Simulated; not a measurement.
# Simulated STM of Cu(100)-(3x1) missing row, part 2 of 4

Wanted: filled- and empty-state images of Cu(100)-(3x1) missing row.

Plane-wave DFT, PBE-D3(BJ), built-in PAW (the session's first sound run).

So far, work function, upper face (eV): step 2 (relaxing the slab) 4.35.

## Step 3: Band densities for the images

This step: plane-wave DFT, PBE-D3(BJ), built-in PAW; Tersoff-Hamann images.

In the Tersoff-Hamann model the current follows the density of the states between the Fermi level and the bias, at the tip's place. That density is a faint tail, so the mesh is dense, empty bands are added and converged tightly, and narrow windows give the spectrum.

File input.yaml:

```yaml
crystal:
  lattice:
    - [7.6579664403, 0.0, 0.0]
    - [0.0, 2.5526554801, 0.0]
    - [0.0, 0.0, 22.415]
  atoms:
    - { symbol: Cu, position: [0.1666666667, 0.5, 0.3792103502] }
    - { symbol: Cu, position: [0.5000000017, 0.5, 0.3792103502] }
    - { symbol: Cu, position: [0.8333333317, 0.5, 0.3792103502] }
    - { symbol: Cu, position: [1.7e-09, 0.0, 0.4597367834] }
    - { symbol: Cu, position: [0.3333333317, 0.0, 0.4597367834] }
    - { symbol: Cu, position: [0.6666666667, 0.0, 0.4597367834] }
    - { symbol: Cu, position: [0.1666666667, 0.5, 0.5376011847] }
    - { symbol: Cu, position: [0.505714127, 0.5, 0.5403148331] }
    - { symbol: Cu, position: [0.8276192063, 0.5, 0.5403148331] }
    - { symbol: Cu, position: [0.0029718964, 0.0, 0.6136786844] }
    - { symbol: Cu, position: [0.3303614369, 0.0, 0.6136786844] }
kpoints:
  mp_grid: { grid: [8, 24, 1] }
hamiltonian:
  xc: pbe
  dispersion: d3bj
scf:
  occupations: { method: fermi_dirac, width: 0.05 }
  convergence: { dr2_threshold: 1.0e-09 }
  n_extra_bands: 23
efield:
  axis: 3
  dipole_correction: true
  ramp_position: 0.97
  ramp_width: 0.06
output:
  band_densities:
    - { e_range: [-0.3, 0] }
    - { e_range: [-1.0, 0] }
    - { e_range: [-2.0, 0] }
    - { e_range: [0, 0.3] }
    - { e_range: [0, 1.0] }
    - { e_range: [0, 2.0] }
    - { e_range: [-2.0, -1.8] }
    - { e_range: [-1.8, -1.6] }
    - { e_range: [-1.6, -1.4] }
    - { e_range: [-1.4, -1.2] }
    - { e_range: [-1.2, -1.0] }
    - { e_range: [-1.0, -0.8] }
    - { e_range: [-0.8, -0.6] }
    - { e_range: [-0.6, -0.4] }
    - { e_range: [-0.4, -0.2] }
    - { e_range: [-0.2, 0.0] }
    - { e_range: [0.0, 0.2] }
    - { e_range: [0.2, 0.4] }
    - { e_range: [0.4, 0.6] }
    - { e_range: [0.6, 0.8] }
    - { e_range: [0.8, 1.0] }
    - { e_range: [1.0, 1.2] }
    - { e_range: [1.2, 1.4] }
    - { e_range: [1.4, 1.6] }
    - { e_range: [1.6, 1.8] }
    - { e_range: [1.8, 2.0] }
  band_residual_tolerance: 0.0001
  dos: { projected: true, e_range: [-5, 4] }
  write_potential: true
  write_density: true
  volumetric_format: npy
```

Command:

```console
dft run input.yaml --threads 4 --pin off --max-ram 12288MiB --backend cpu --events-out ev --progress --plain --runs-dir out
```

Numbers of over 12 decimals in the logs are rounded to 6 here.

The log of the run:

```text
[...]
Crystal: 11 atoms, lattice volume = 438.172 Å³
Basis set: ecut = 420 eV, 8611 PW (Γ)
Bands: 128, of which v1, the nominal top of the filled ones, is band 105 counted from 1 (104 counted from 0)
Symmetry: 4 space group operations
[...]
k-points: 65 of 192
[...]
SCF iter   1: F=—  HF=-72877.207079 eV  |F-HF|=—  |Δ(HF+E_count)|=         —  Δρ=1.98e-3  dr2=2.67e-2  ethr=1.77e-3  p=0.019 e·Å  D=7.86e-3 V/Å  ΔV_dip=-0.18 eV  dr2_dipole=4.03e-5  V_vac-E_F(+/−)=4.30/4.47 eV  ⟨swp⟩=7.6  Hψ=35766  notcnv=0  defer=502
[...]
SCF iter  13: F=-72877.224022 eV  HF=-72877.224022 eV  |F-HF|=2.49e-9  |Δ(HF+E_count)|=   5.60e-9  Δρ=1.64e-7  dr2=1.15e-10  ethr=1.00e-12  p=0.019 e·Å  D=7.95e-3 V/Å  ΔV_dip=-0.18 eV  dr2_dipole=1.95e-12  V_vac-E_F(+/−)=4.33/4.51 eV  ⟨swp⟩=5.9  Hψ=20549  notcnv=0
SCF 1 converged in 13 iterations: F = -72877.224022 eV  dr2 = 1.15e-10
[...]
SCF converged after 13 iterations
Free energy (F): -72877.224022 eV
[...]
Internal energy: -72877.195427 eV  (E = F + TS)
E sigma→0 (E₀):  -72877.209724 eV
Entropy (-TS):   -0.028595 eV (-2.600 meV/atom)
Fermi energy:    1.903782 eV
Dipole field:    D = 0.007948 V/Å  (p = 0.019247 e·Å, saw-weighted, corrected)
Work function:   Φ+ = 4.3293 eV   Φ− = 4.5075 eV
[...]
--- Band table (eV; the first three rows and the last of 65) ---
  k-point 0: bands = [... 101 lower, 0.4315, 0.4368, 0.4521, 0.4970, 0.5292, 1.5643, 1.9092, 2.2992, ... 19 higher]
  k-point 1: bands = [... 101 lower, 0.4408, 0.4564, 0.4640, 0.4880, 0.5463, 1.6444, 1.9667, 2.3776, ... 19 higher]
  k-point 2: bands = [... 101 lower, 0.4031, 0.4241, 0.4795, 0.6191, 0.6941, 1.8554, 2.1275, 2.5932, ... 19 higher]
  k-point 64: bands = [... 101 lower, 2.2219, 2.2664, 2.7606, 2.9177, 3.0084, 3.9044, 4.5275, 4.8723, ... 19 higher]
--- Band densities, each state counted as filled ---
  window                                       electrons  max residual (eV)  cut levels
  e_range: [-0.3, 0]                            1.000000             2.9e-6           0
  e_range: [-1, 0]                              3.614583             2.9e-6           0
  e_range: [-2, 0]                             38.197917             2.9e-6           0
  e_range: [0, 0.3]                             1.260417             4.6e-5           0
  e_range: [0, 1]                               3.677083             5.0e-5           0
  e_range: [0, 2]                               7.135417             5.0e-5           0
  e_range: [-2, -1.8]                           9.614583             2.4e-6           0
  e_range: [-1.8, -1.6]                        12.156250             1.9e-6           0
  e_range: [-1.6, -1.4]                         9.312500             2.5e-6           0
  e_range: [-1.4, -1.2]                         2.479167             2.2e-6           0
  e_range: [-1.2, -1]                           1.020833             2.5e-6           0
  e_range: [-1, -0.8]                           0.750000             2.5e-6           0
  e_range: [-0.8, -0.6]                         0.750000             2.5e-6           0
  e_range: [-0.6, -0.4]                         0.833333             2.4e-6           0
  e_range: [-0.4, -0.2]                         0.604167             2.5e-6           0
  e_range: [-0.2, 0]                            0.677083             2.9e-6           0
  e_range: [0, 0.2]                             0.645833             3.6e-5           0
  e_range: [0.2, 0.4]                           0.958333             4.9e-5           0
  e_range: [0.4, 0.6]                           0.625000             5.0e-5           0
  e_range: [0.6, 0.8]                           0.833333             5.0e-5           0
  e_range: [0.8, 1]                             0.614583             4.6e-5           0
  e_range: [1, 1.2]                             0.812500             4.6e-5           0
  e_range: [1.2, 1.4]                           0.510417             4.7e-5           0
  e_range: [1.4, 1.6]                           0.989583             4.6e-5           0
  e_range: [1.6, 1.8]                           0.593750             4.3e-5           0
  e_range: [1.8, 2]                             0.552083             5.0e-5           0
```

Run time: 3.4 min. Hardware: 4 threads of Arm Neoverse V1, shared host; peak memory 3.9 GiB.

Numbers from this step:

```yaml
energy_at_zero_smearing: -72877.2097 eV
work_function_upper_face: 4.329 eV
work_function_lower_face: 4.507 eV
dipole_along_the_normal: 0.01925 e·Å
decay_constant_at_minus_0p3_v: 1.157 Å⁻¹
decay_constant_at_minus_1_v: 1.193 Å⁻¹
decay_constant_at_minus_2_v: 1.243 Å⁻¹
decay_constant_at_plus_0p3_v: 1.065 Å⁻¹
decay_constant_at_plus_1_v: 1.034 Å⁻¹
decay_constant_at_plus_2_v: 0.9355 Å⁻¹
step_between_the_vacuum_levels: -0.1782 eV
```

Tip height over the top atom over a1 and a2. Constant current at the density 3.777e-05 e/Å^3, sample bias +0.3 V.

Ten even steps from '_' (2.99 Å) to '@' (3.64 Å):
```
@@@@@@@@@@@@@@@@@@@@@@%%%%**++--::______::--++**%%%%@@
@@@@@@@@@@@@@@@@@@@@@@%%%%**++--::______::--++**%%%%@@
@@@@@@@@@@@@@@@@@@@@@@%%%%**++--::______::--++**%%%%@@
@@@@@@@@@@@@@@@@@@@@@@%%%%**++--::______::--++**%%%%@@
@@@@@@@@@@@@@@@@@@@@@@%%%%**++--::______::--++**%%%%@@
@@@@@@@@@@@@@@@@@@@@@@%%%%**++--::______::--++**%%%%@@
@@@@@@@@@@@@@@@@@@@@@@%%%%**++--..______..--++**%%%%@@
@@@@@@@@@@@@@@@@@@@@@@%%##**++--..______..--++**##%%@@
@@@@@@@@@@@@@@@@@@@@@@%%##**++--..______..--++**##%%@@
@@@@@@@@@@@@@@@@@@@@@@%%##**++--..______..--++**##%%@@
@@@@@@@@@@@@@@@@@@@@@@%%%%**++--..______..--++**%%%%@@
@@@@@@@@@@@@@@@@@@@@@@%%%%**++--::______::--++**%%%%@@
@@@@@@@@@@@@@@@@@@@@@@%%%%**++--::______::--++**%%%%@@
@@@@@@@@@@@@@@@@@@@@@@%%%%**++--::______::--++**%%%%@@
@@@@@@@@@@@@@@@@@@@@@@%%%%**++--::______::--++**%%%%@@
@@@@@@@@@@@@@@@@@@@@@@%%%%**++--::______::--++**%%%%@@
@@@@@@@@@@@@@@@@@@@@@@%%%%**++--::______::--++**%%%%@@
@@@@@@@@@@@@@@@@@@@@@@%%%%**++--::______::--++**%%%%@@
```
Columns: a1 from 0 to 0.963; rows upwards: a2 from 0 to 0.944.

Tip height over the top atom over a1 and a2. Constant current at the density 1.637e-05 e/Å^3, sample bias -0.3 V.

Ten even steps from '_' (2.83 Å) to '@' (3.72 Å):
```
@@@@@@@@@@@@@@@@@@@@%%####++==--..______..--==++####%%
@@@@@@@@@@@@@@@@@@@@%%####++==--..______..--==++####%%
@@@@@@@@@@@@@@@@@@@@%%####++==--..______..--==++####%%
@@@@@@@@@@@@@@@@@@@@%%##**++==--..______..--==++**##%%
@@@@@@@@@@@@@@@@@@@@%%##**++==--..______..--==++**##%%
@@@@@@@@@@@@@@@@@@@@%%##**++==--..______..--==++**##%%
@@@@@@@@@@@@@@@@@@@@%%##**++==--..______..--==++**##%%
@@@@@@@@@@@@@@@@@@@@%%##**++==--..______..--==++**##%%
@@@@@@@@@@@@@@@@@@@@%%##**++==--..______..--==++**##%%
@@@@@@@@@@@@@@@@@@@@%%##**++==--..______..--==++**##%%
@@@@@@@@@@@@@@@@@@@@%%##**++==--..______..--==++**##%%
@@@@@@@@@@@@@@@@@@@@%%##**++==--..______..--==++**##%%
@@@@@@@@@@@@@@@@@@@@%%##**++==--..______..--==++**##%%
@@@@@@@@@@@@@@@@@@@@%%##**++==--..______..--==++**##%%
@@@@@@@@@@@@@@@@@@@@%%####++==--..______..--==++####%%
@@@@@@@@@@@@@@@@@@@@%%####++==--..______..--==++####%%
@@@@@@@@@@@@@@@@@@@@%%####++==--..______..--==++####%%
@@@@@@@@@@@@@@@@@@@@%%####++==--..______..--==++####%%
```
Columns: a1 from 0 to 0.963; rows upwards: a2 from 0 to 0.944.

Tip height over the top atom over a1 and a2. Constant current at the density 4.568e-05 e/Å^3, sample bias -1 V.

Ten even steps from '0' (2.91 Å) to '9' (3.69 Å):
```
999999999988764310001346788
999999999988764310001346788
999999999988764310001346788
999999999988764310001346788
999999999988764310001346788
999999999988764310001346788
999999999988764310001346788
999999999988764310001346788
999999999988764310001346788
999999999988764310001346788
999999999988764310001346788
999999999988764310001346788
999999999988764310001346788
999999999988764310001346788
999999999988764310001346788
999999999988764310001346788
999999999988764310001346788
999999999988764310001346788
```
Columns: a1 from 0 to 0.963; rows upwards: a2 from 0 to 0.944.

Tip height over the top atom over a1 and a2. Constant current at the density 9.611e-05 e/Å^3, sample bias -2 V.

Ten even steps from '0' (2.88 Å) to '9' (3.69 Å):
```
999999999998765320002356789
999999999988765320002356788
999999999988765310001356788
999999999988765310001356788
999999999988764310001346788
999999999988764310001346788
999999999988764310001346788
999999999988764310001346788
999999999988764310001346788
999999999988764310001346788
999999999988764310001346788
999999999988764310001346788
999999999988764310001346788
999999999988765310001356788
999999999988765310001356788
999999999988765320002356788
999999999998765320002356789
999999999998765320002356789
```
Columns: a1 from 0 to 0.963; rows upwards: a2 from 0 to 0.944.

Density over a1 and a2. Constant height 3.5 Å over the top atom, sample bias +0.3 V.

Ten even steps from '0' (1.58 × 1e-5 e/Å³) to '9' (5.17 × 1e-5 e/Å³):
```
999999999997643100000134679
999999999997643100000134679
999999999997643100000134679
999999999987643100000134678
999999999987643100000134678
999999999987643100000134678
999999999987643100000134678
999999999987643100000134678
999999999987643100000134678
999999999987643100000134678
999999999987643100000134678
999999999987643100000134678
999999999987643100000134678
999999999987643100000134678
999999999997643100000134679
999999999997643100000134679
999999999997643100000134679
999999999997643100000134679
```
Columns: a1 from 0 to 0.963; rows upwards: a2 from 0 to 0.944.

Local density of states 4 A over the top atom against energy, zero at the Fermi level; values in e/(Å³ eV):

| energy (eV) | mean over the cell | over Cu (atom 10) |
| --- | --- | --- |
| -1.90 | 1.7e-5 | 2.4e-5 |
| -1.70 | 1.4e-5 | 2.1e-5 |
| -1.50 | 1.5e-5 | 2.0e-5 |
| -1.30 | 1.3e-5 | 1.7e-5 |
| -1.10 | 1.1e-5 | 1.4e-5 |
| -0.90 | 1.0e-5 | 1.4e-5 |
| -0.70 | 8.6e-6 | 1.1e-5 |
| -0.50 | 1.5e-5 | 2.1e-5 |
| -0.30 | 1.6e-5 | 2.3e-5 |
| -0.10 | 1.9e-5 | 2.5e-5 |
| 0.10 | 3.1e-5 | 4.0e-5 |
| 0.30 | 8.0e-5 | 1.0e-4 |
| 0.50 | 5.2e-5 | 6.9e-5 |
| 0.70 | 5.1e-5 | 6.6e-5 |
| 0.90 | 5.4e-5 | 7.0e-5 |
| 1.10 | 7.4e-5 | 9.2e-5 |
| 1.30 | 7.1e-5 | 8.5e-5 |
| 1.50 | 2.3e-4 | 3.0e-4 |
| 1.70 | 1.3e-4 | 1.8e-4 |
| 1.90 | 1.6e-4 | 2.0e-4 |

States from -2 to 0 eV. The planar mean of the window's density by height over the top atom:

| height over the top atom (Å) | planar mean of the window's density (e/Å³) |
| --- | --- |
| 1.50 | 0.0116 |
| 1.75 | 0.00657 |
| 2.00 | 0.00363 |
| 2.25 | 0.00200 |
| 2.50 | 0.00110 |
| 2.75 | 6.0e-4 |
| 3.00 | 3.3e-4 |
| 3.25 | 1.8e-4 |
| 3.50 | 9.6e-5 |
| 3.75 | 5.2e-5 |
| 4.00 | 2.8e-5 |
| 4.25 | 1.5e-5 |
| 4.50 | 8.0e-6 |
| 4.75 | 4.3e-6 |
| 5.00 | 2.3e-6 |
| 5.25 | 1.2e-6 |
| 5.50 | 6.5e-7 |
| 5.75 | 3.5e-7 |
| 6.00 | 1.9e-7 |
| 6.25 | 1.0e-7 |
| 6.50 | 5.4e-8 |
| 6.75 | 2.9e-8 |
| 7.00 | 1.6e-8 |

Projected DOS per atom over height of the atomic layer and energy from the Fermi level. Layers: Cu3 Cu3 Cu3 Cu2 from below.

Values in states/eV, 22 rows by 4 columns, each cell a mean:
```
0.28 0.13 0.10 0.16
0.20 0.08 0.07 0.09
0.09 0.09 0.12 0.10
0.09 0.10 0.11 0.12
0.11 0.14 0.15 0.13
0.15 0.17 0.18 0.18
0.16 0.18 0.21 0.20
0.18 0.21 0.19 0.20
0.23 0.24 0.23 0.26
0.26 0.26 0.23 0.30
0.32 0.26 0.28 0.34
0.33 0.28 0.29 0.38
0.75 0.41 0.46 0.92
5.09 3.33 3.69 5.71
5.28 3.12 3.73 4.73
4.75 3.00 2.83 4.46
3.31 3.46 3.42 3.29
2.21 2.64 3.47 2.29
1.50 2.38 2.07 1.64
1.10 3.02 2.20 0.84
0.69 1.78 1.58 0.81
0.44 1.02 0.90 0.43
```
Columns: height of the atomic layer (Å) from 8.5 to 13.8; rows upwards: energy from the Fermi level (eV) from -4.97 to 3.92.

Band density in the ca plane at fractional y = 0.500, with atoms of Cu within 0.2 Å of it.

Ten steps, logarithmic in the rise over the least value, from '0' (0.00 Å⁻³) to '9' (0.12 Å⁻³), each cell a mean:
```
00000000000122333322233333332333322100000000
00000000000123445422233223443333221100000000
00000000000123478622222226863322211000000000
00000000000123479732222238973322110000000000
00000000000123457522233336753321100000000000
00000000000123334322333333433221100000000000
00000000000123333323333333333221000000000000
00000000000123333322333333333221000000000000
00000000000123345422233334543321100000000000
00000000000123468732223347963322110000000000
00000000000123579732222238973322211000000000
00000000000123457522222225653332221100000000
00000000000123344322233323333333322100000000
00000000000112333322233333322233322100000000
00000000000112333322233333322233322100000000
00000000000112345422223334532223322100000000
00000000000123468632223348862122222100000000
00000000000123479731223359962122222100000000
00000000000123357522223346742223322100000000
00000000000112334322223333322233322100000000
00000000000112333322233333322233332100000000
```
Columns run along c (16.0 Å, from fractional 0.12 to 0.84 of the cell), rows up along a (7.7 Å). Atoms in or near the plane, at fractional coordinates: Cu at (0.38, 0.17), Cu at (0.38, 0.50), Cu at (0.38, 0.83), Cu at (0.54, 0.17), Cu at (0.54, 0.51), Cu at (0.54, 0.83).

Band density in the ca plane at fractional y = 0.500, with atoms of Cu within 0.2 Å of it.

Values in Å⁻³, 11 rows by 16 columns, each cell a mean:
```
0.00 0.00 0.00 0.00 0.01 0.02 0.02 0.01 0.01 0.02 0.01 0.02 0.01 0.00 0.00 0.00
0.00 0.00 0.00 0.00 0.01 0.13 0.12 0.01 0.01 0.24 0.03 0.01 0.00 0.00 0.00 0.00
0.00 0.00 0.00 0.00 0.01 0.04 0.04 0.01 0.01 0.09 0.02 0.01 0.00 0.00 0.00 0.00
0.00 0.00 0.00 0.00 0.01 0.02 0.01 0.01 0.01 0.02 0.01 0.00 0.00 0.00 0.00 0.00
0.00 0.00 0.00 0.00 0.01 0.04 0.03 0.01 0.01 0.08 0.02 0.01 0.00 0.00 0.00 0.00
0.00 0.00 0.00 0.00 0.01 0.13 0.13 0.01 0.01 0.25 0.03 0.01 0.00 0.00 0.00 0.00
0.00 0.00 0.00 0.00 0.01 0.02 0.02 0.01 0.01 0.02 0.01 0.01 0.01 0.00 0.00 0.00
0.00 0.00 0.00 0.00 0.01 0.02 0.01 0.01 0.01 0.01 0.01 0.02 0.01 0.00 0.00 0.00
0.00 0.00 0.00 0.00 0.01 0.09 0.08 0.01 0.02 0.16 0.01 0.01 0.01 0.00 0.00 0.00
0.00 0.00 0.00 0.00 0.01 0.10 0.09 0.01 0.02 0.18 0.01 0.01 0.01 0.00 0.00 0.00
0.00 0.00 0.00 0.00 0.01 0.02 0.01 0.01 0.01 0.01 0.01 0.02 0.01 0.00 0.00 0.00
```
Columns run along c (16.0 Å, from fractional 0.12 to 0.84 of the cell), rows up along a (7.7 Å). Atoms in or near the plane, at fractional coordinates: Cu at (0.38, 0.17), Cu at (0.38, 0.50), Cu at (0.38, 0.83), Cu at (0.54, 0.17), Cu at (0.54, 0.51), Cu at (0.54, 0.83).

Band density in the ca plane at fractional y = 0.500, with atoms of Cu within 0.2 Å of it.

Ten steps, logarithmic in the rise over the least value, from '0' (0.00 × 1e0 Å⁻³) to '9' (9.60 × 1e0 Å⁻³), each cell a mean:
```
00000000000000111100000000100000000000000000
00000000000001234310000013321000000000000000
00000000000001379730000026852000000000000000
00000000000001489830000137972000000000000000
00000000000001257520000025752000000000000000
00000000000000122100000012211000000000000000
00000000000000000000000000000000000000000000
00000000000000111100000001110000000000000000
00000000000001234310000014431000000000000000
00000000000001379730000037862000000000000000
00000000000001489830000037962000000000000000
00000000000001357520000024641000000000000000
00000000000000122100000001210000000000000000
00000000000000000000000000000000000000000000
00000000000000111100000000000000000000000000
00000000000001234310000013320000000000000000
00000000000001379730000137851000000000000000
00000000000001489830000138851000000000000000
00000000000001357520000025531000000000000000
00000000000000122100000001110000000000000000
00000000000000000000000000000000000000000000
```
Columns run along c (16.0 Å, from fractional 0.12 to 0.84 of the cell), rows up along a (7.7 Å). Atoms in or near the plane, at fractional coordinates: Cu at (0.38, 0.17), Cu at (0.38, 0.50), Cu at (0.38, 0.83), Cu at (0.54, 0.17), Cu at (0.54, 0.51), Cu at (0.54, 0.83).

By hand: a state at energy E under a flat barrier decays with κ = 0.512 √(barrier in eV) Å⁻¹. For the window at +0.3 V the mean barrier is 4.33 − (+0.15) = 4.18 eV, so κ = 1.05 Å⁻¹ for states at the zone centre; the fit gives 1.07 Å⁻¹. The two agree.

Over the biases and setpoints the corrugation runs from 0.66 to 0.89 Å.

[end of part 2 of 4]

[Logs are printed without paths, hosts, clocks, repeated set-up lines and the standing remarks that a program may print on its own settings, such as how far it seeks lower states.]

[Hosts, paths, dates, database ids (printed as entryN), source tags and the programs' standing remarks are cut or masked in the printed files.]
